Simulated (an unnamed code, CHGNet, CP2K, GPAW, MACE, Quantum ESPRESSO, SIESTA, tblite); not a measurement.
# Random packing of Na45P55 (at. %) (65 atoms) in other programs, against a plane-wave reference

Aim: run random packing of Na45P55 (at. %) (65 atoms) in several programs and set results side by side. A plane-wave run serves as the reference.

Program: Quantum ESPRESSO 7.5. Level of theory: Kohn-Sham DFT, PBE, SSSP efficiency 1.3.0 pseudopotentials, plane waves. Results are calculated unless marked as measured.

### Step 1. The structure

The cell holds 65 atoms: 29 Na and 36 P. Cell: a = 11.120 Å, b = 11.120 Å, c = 11.120 Å, α = 90.0°, β = 90.0°, γ = 90.0°. 65 atoms (29 Na, 36 P) packed at random in a cube at 2.15 g/cm³ and pushed apart as soft spheres; a start for melting by ab initio MD, not an equilibrated structure. Then every atom was moved at random, 0.05 Å r.m.s. a Cartesian component.

### Step 2. Plane-wave reference

pw.in reads:

```
&control
  calculation = 'scf'
  pseudo_dir = './pseudo'
  outdir = './tmp'
  disk_io = 'none'
  tprnfor = .true.
  tstress = .true.
/
&system
  ibrav = 0
  nat = 65
  ntyp = 2
  ecutwfc = 45
  ecutrho = 360
  nosym = .true.
  occupations = 'smearing'
  smearing = 'fd'
  degauss = 0.003675
/
&electrons
  conv_thr = 3.3e-07
  electron_maxstep = 100
  mixing_beta = 0.2
  mixing_mode = 'local-TF'
  diagonalization = 'david'
/
ATOMIC_SPECIES
Na 22.990 Na.upf
P 30.974 P.upf
CELL_PARAMETERS angstrom
11.11950 0.00000 0.00000
0.00000 11.11950 0.00000
0.00000 0.00000 11.11950
ATOMIC_POSITIONS crystal
Na 0.96906 0.77913 0.04266
Na 0.43205 0.02577 0.61207
Na 0.94372 0.06404 0.03190
Na 0.21000 0.99836 0.19498
Na 0.55331 0.74467 0.19161
Na 0.72098 0.30797 0.97953
Na 0.88706 0.31675 0.76432
Na 0.41064 0.31145 0.18423
Na 0.10424 0.81824 0.38423
Na 0.12942 0.12751 0.74139
Na 0.19847 0.06438 0.45646
Na 0.81160 0.17016 0.22307
[... 49 atom lines left out ...]
P 0.89963 0.56093 0.07844
P 0.48798 0.51561 0.13212
P 0.15473 0.57954 0.54617
P 0.20507 0.40721 0.23649
K_POINTS gamma
```

On the command line:

```bash
OMP_NUM_THREADS=1 mpirun -np 4 pw.x -in pw.in > output.txt
```

The log of the run:

```text
Program PWSCF
     gamma-point specific algorithms are used
     one sub-group per band group will be used
     scalapack distributed-memory algorithm (size of sub-group:  2*  2 procs)
     Parallelization info
     sticks:   dense  smooth     PW     G-vecs:    dense   smooth      PW
     Min        3160    1578    393               267756    94602   11812
     Max        3162    1580    396               267763    94611   11816
     Sum       12645    6317   1581              1071043   378429   47257
     bravais-lattice index     =            0
     lattice parameter (alat)  =      21.0128  a.u.
     unit-cell volume          =    9277.9575 (a.u.)^3
     number of atoms/cell      =           65
     number of atomic types    =            2
[... lines left out ...]
     scf convergence threshold =      3.3E-07
[... lines left out ...]
     number of k points=     1  Fermi-Dirac smearing, width (Ry)=  0.0037
[... lines left out ...]
     total energy              =   -3268.85818857 Ry
[... lines left out ...]
     total energy              =   -3268.43301472 Ry
[... lines left out ...]
     total energy              =   -3268.59309657 Ry
[... lines left out ...]
     c_bands:  1 eigenvalues not converged
[... lines left out ...]
     total energy              =   -3268.57490910 Ry
[... lines left out ...]
     total energy              =   -3268.57491211 Ry
[... lines left out ...]
          k = 0.0000 0.0000 0.0000 ( 23629 PWs)   bands (ev):
   -48.3246 -48.2992 -48.2224 -48.2130 -47.9966 -47.8968 -47.8270 -47.7890
   -47.7879 -47.7782 -47.7179 -47.6635 -47.4873 -47.4229 -47.3819 -47.3670
   -47.3466 -47.3139 -47.3039 -47.2430 -47.2247 -47.1988 -47.1572 -47.0388
[...]
7.0217   7.1813   7.2307   7.2690   7.3316   7.5222   7.5402   7.6569
     7.7100   7.7639   7.8701   7.9173   8.0398   8.0864   8.1694   8.2958
     8.3421
     the Fermi energy is     5.0750 ev
!    total energy              =   -3268.57491740 Ry
     estimated scf accuracy    <       0.00000012 Ry
     smearing contrib. (-TS)   =      -0.03012855 Ry
     internal energy E=F+TS    =   -3268.54478885 Ry
     The total energy is F=E-TS. E is the sum of the following terms:
     one-electron contribution =   -2503.24020820 Ry
     hartree contribution      =    1377.97404010 Ry
     xc contribution           =    -571.83013269 Ry
     ewald contribution        =   -1571.44848806 Ry
     convergence has been achieved in  17 iterations
     Forces acting on atoms (cartesian axes, Ry/au):
     atom    1 type  1   force =     0.02034961   -0.00758931    0.02706523
     atom    2 type  1   force =    -0.00124954   -0.06773118    0.01979687
     atom    3 type  1   force =     0.04054026    0.02413785   -0.02622311
[...]
atom   64 type  2   force =    -0.02284937   -0.00422326    0.04614863
     atom   65 type  2   force =    -0.03970012    0.01564847   -0.00891137
     Total force =     0.426215     Total SCF correction =     0.000920
     Computing stress (Cartesian axis) and pressure
          total   stress  (Ry/bohr**3)                   (kbar)     P=       31.52
   0.00019287   0.00003788  -0.00002250           28.37        5.57       -3.31
   0.00003788   0.00026115  -0.00004002            5.57       38.42       -5.89
  -0.00002250  -0.00004002   0.00018885           -3.31       -5.89       27.78
     Message from routine punch:
     Nothing written, as per user request (disk_io='none')
```

It took 2.7 min on 4 MPI ranks of Arm Neoverse V1, shared host; peak memory 3.2 GiB; 11 min of CPU time.

Banners, paths, timers and routine set-up lines are dropped from the logs unmarked, and long logs keep their key lines alone; longer cuts are marked.

Numbers from this run:

* r.m.s. force component: 0.7847 eV/Å
* longest force: 2.947 eV/Å
* pressure: 3.152 GPa

### Step 3. Structure statistics

g(r), total and by pair (bins of 0.2 Å):

```tsv
r (Å)	total	P-P	P-Na	Na-Na
2.00	0.06	0.20	0.00	0.00
2.20	0.43	1.41	0.00	0.00
2.40	0.49	1.31	0.17	0.00
2.60	2.38	1.46	3.53	0.91
2.80	1.91	0.75	1.52	4.69
3.00	1.42	1.89	1.05	1.59
3.20	0.71	0.75	0.61	0.89
3.40	1.03	0.80	1.04	1.35
3.60	0.94	0.98	0.88	1.00
3.80	0.90	1.07	0.79	0.90
4.00	0.77	0.84	0.78	0.65
4.20	0.91	1.25	0.77	0.74
4.40	1.02	0.96	1.14	0.80
4.60	1.10	1.23	1.14	0.80
4.80	0.92	0.91	0.87	1.07
5.00	1.01	1.04	0.90	1.24
5.20	1.00	0.93	1.06	0.96
5.40	0.90	0.66	0.95	1.11
```

### Step 4. The ladder

The programs:
- CHGNet: machine-learned potential, published weights.
- CP2K 2026.2: Gaussian basis with GTH pseudopotentials and a plane-wave density; labels give functional, basis (MOLOPT sets; SR short-range, UZH the newer set with its own potentials), grid cutoff/relative cutoff and solver (OT: orbital transformation; TRS4, TC2, SIGN: linear-scaling purification with its sparsity filter), or its built-in tight binding.
- GPAW 26.7.0: PAW with atomic orbitals (LCAO), plane waves or a real-space grid of spacing h.
- MACE: machine-learned potential, published weights.
- Quantum ESPRESSO 7.5: plane waves; labels (QE) give functional, pseudopotential set and cutoffs of waves/density.
- SIESTA 5.4.2: numerical atomic orbitals, whose automatically made sets are far from complete, with PseudoDojo norm-conserving potentials that we converted to its format (checked against plane waves on the same files for H, C, O, Si, Ge and Ca alone); labels give functional, basis size, energy shift and mesh cutoff.
- tblite 0.8.0: extended tight binding, driven from Python.

All use the same cell and atoms; the electronic-structure runs use the same k-mesh, and an electronic temperature of 580 K (0.05 eV) where levels are smeared.

Differences are against the plane-wave reference, forces as r.m.s. over components; share is that over the reference's r.m.s. force, slope the least-squares factor from reference forces to these. Total energies of different programs have different zeros and aren't compared.

```tsv
run	Δ force, r.m.s. (meV/Å)	share (%)	slope	Δ pressure (GPa)	cores	CPU time	memory (GiB)
reference	-	-	-	-	4	11 min	3.2
CHGNet 0.3.0 potential	357	45.5	1.126	-0.0705	1	-	-
CP2K PBE, DZVP-MOLOPT-SR, 1200/20 Ry, diagonalisation (coarse)	425	54.2	0.992	2.31	1	-	-
CP2K PBE, DZVP-MOLOPT-SR, 1200/50 Ry, diagonalisation	108	13.7	1.008	0.231	1	-	-
CP2K PBE, DZVP-MOLOPT-SR, 420/50 Ry, diagonalisation (coarse)	424	54.1	0.960	0.483	2	-	-
CP2K PBE, DZVP-MOLOPT-SR, 600/50 Ry, diagonalisation (coarse)	338	43.0	1.042	0.419	2	-	-
GPAW PBE, grid h 0.18 Å	13.1	1.67	0.995	-	4	-	-
MACE MP-0b2 small potential	276	35.2	0.932	-1.18	1	-	-
MACE MPA-0 medium potential	188	24.0	0.976	-0.237	1	-	-
QE PBE, sssp-1.3.0-efficiency, 25/200 Ry (coarse)	8.57	1.09	0.993	-18.3	2	4.4 min	1.3
SIESTA PBE, DZP, shift 0.01 Ry, mesh 500 Ry	90.0	11.5	1.005	0.220	2	-	-
SIESTA PBE, TZP, shift 0.01 Ry, mesh 500 Ry	89.9	11.5	0.999	0.0044	2	-	-
SIESTA revPBE, PBE potentials, DZP, shift 0.01 Ry, mesh 500 Ry	86.2	11.0	1.034	1.29	2	-	-
tblite GFN1-xTB	371	47.3	1.040	-3.82	1	-	-
```

Rows marked coarse were listed beforehand as settings not expected to be converged; some can still land near the reference.

CPU time is summed over cores on a shared host, where runs went side by side, so it is rough. Memory under MPI is the largest rank's times the ranks.

Runs without a result: CP2K GFN1-xTB, diagonalisation (not converged, the SCF not settling); GPAW PBE, LCAO dzp, h 0.2 Å (cut off at its time limit); GPAW PBE, LCAO szp(dzp), h 0.2 Å (cut off at its time limit); GPAW PBE, LCAO dzp, h 0.15 Å (cut off at its time limit); GPAW PBE, LCAO dzp, h 0.2 Å, other mixer settings (cut off at its time limit).

Mean charges by element (e), by run and scheme:

```tsv
run	scheme	Na	P
CP2K PBE, DZVP-MOLOPT-SR, 1200/50 Ry, diagonalisation	Mulliken	+0.23	-0.18
CP2K PBE, DZVP-MOLOPT-SR, 1200/50 Ry, diagonalisation	Hirshfeld	+0.12	-0.10
SIESTA PBE, DZP, shift 0.01 Ry, mesh 500 Ry	Hirshfeld	+0.09	-0.07
SIESTA PBE, TZP, shift 0.01 Ry, mesh 500 Ry	Hirshfeld	+0.09	-0.07
SIESTA revPBE, PBE potentials, DZP, shift 0.01 Ry, mesh 500 Ry	Hirshfeld	+0.09	-0.07
tblite GFN1-xTB	Mulliken	+0.28	-0.22
```

Within one program, basis, potentials and functional, energies share a zero. Each run against its twin at the usual cutoff or grid and solver:

```tsv
run	twin	Δ energy (meV/atom)	Δ force, r.m.s. (meV/Å)	CPU time over the twin's
CP2K PBE, DZVP-MOLOPT-SR, 1200/20 Ry, diagonalisation	DZVP-MOLOPT-SR, 1200/50 Ry, diagonalisation	-54.8	418	-
CP2K PBE, DZVP-MOLOPT-SR, 420/50 Ry, diagonalisation	DZVP-MOLOPT-SR, 1200/50 Ry, diagonalisation	-32.9	443	-
CP2K PBE, DZVP-MOLOPT-SR, 600/50 Ry, diagonalisation	DZVP-MOLOPT-SR, 1200/50 Ry, diagonalisation	-8.13	343	-
QE PBE, sssp-1.3.0-efficiency, 25/200 Ry	sssp-1.3.0-efficiency, 45/360 Ry	380	8.57	0.40 (this twin ran on 4 cores)
```

### Step 5. Outcome

- reference r.m.s. force component: 0.785 eV/Å
- nearest in forces: QE PBE, sssp-1.3.0-efficiency, 25/200 Ry (coarse), 1.1 %
- farthest in forces: a tie at 54 % of 2 runs: CP2K PBE, DZVP-MOLOPT-SR, 1200/20 Ry, diagonalisation (coarse); CP2K PBE, DZVP-MOLOPT-SR, 420/50 Ry, diagonalisation (coarse)

In words: PBE on plane waves or a grid with other potentials, cutoffs or grids, coarse settings apart, differs from the reference by 1.7 % (GPAW PBE, grid h 0.18 Å) of the r.m.s. force; this holds the reference's own error, so differences of a few per cent don't tell which side is nearer the exact PBE result. The PBE runs in local orbitals, coarse settings apart, differ by 11 % (SIESTA PBE, TZP, shift 0.01 Ry, mesh 500 Ry) to 14 % (CP2K PBE, DZVP-MOLOPT-SR, 1200/50 Ry, diagonalisation); basis, grid and potentials can all enter. Tight binding differs by 47 % (tblite GFN1-xTB); it is another model, with fitted parameters of its own, and the xTB methods hold dispersion. Machine-learned potentials differ by 24 % (MACE MPA-0 medium potential) to 45 % (CHGNet 0.3.0 potential); they were trained on other programs' data. Rows with another functional or a dispersion term differ by 11 % (SIESTA revPBE, PBE potentials, DZP, shift 0.01 Ry, mesh 500 Ry), which mixes the change of model with differences of basis and potentials, some of them made for another functional. Runs with settings chosen to be coarse differ by 1.1 % (QE PBE, sssp-1.3.0-efficiency, 25/200 Ry) to 54 % (CP2K PBE, DZVP-MOLOPT-SR, 1200/20 Ry, diagonalisation), their programs' other errors included. Of the electronic-structure runs, QE PBE, sssp-1.3.0-efficiency, 25/200 Ry comes nearest, at 1.1 % in 4.4 min against 11 min; its pressure misses by -18.3 GPa. In pressure, QE PBE, sssp-1.3.0-efficiency, 25/200 Ry misses by -18.3 GPa, at the same functional; a cutoff this low leaves a large Pulay stress. Charges hang on model, scheme and program or settings: among these rows the mean for Na runs from +0.09 to +0.28 e. In the reference: levels near the Fermi energy are neither full nor empty under the smearing, so no gap is quoted. Periodic xTB results under one method name differ between programs and library versions. The potentials hold different valence shells: 441 electrons in the reference, 383 in GPAW; this bears on differences. The reference's pressure holds the uncorrected Pulay stress of its 45 Ry basis, so small pressure differences, and their order, may be the reference's own error. The electron count is odd in these runs, and they have no spin polarisation, so the unpaired electron is spread evenly over both spins. Machine-learned potentials mimic data converged in k, so the reference's own k-point error enters their differences. The reference's pressure of 3.2 GPa belongs to a cell and atoms that aren't relaxed at this level. The electronic-structure runs sample only Γ, in a cell whose shortest periodic width is 11 Å, which is coarse for a cell with partly filled levels.

[Also dropped from logs without a mark: logging warnings of Python, and SIESTA's first energy breakdown and zero terms.]

[Logs are printed without paths, hosts, clocks, repeated set-up lines and the standing remarks that a program may print on its own settings, such as how far it seeks lower states.]

[Hosts, paths, dates, database ids (printed as entryN), source tags and the programs' standing remarks are cut or masked in the printed files.]
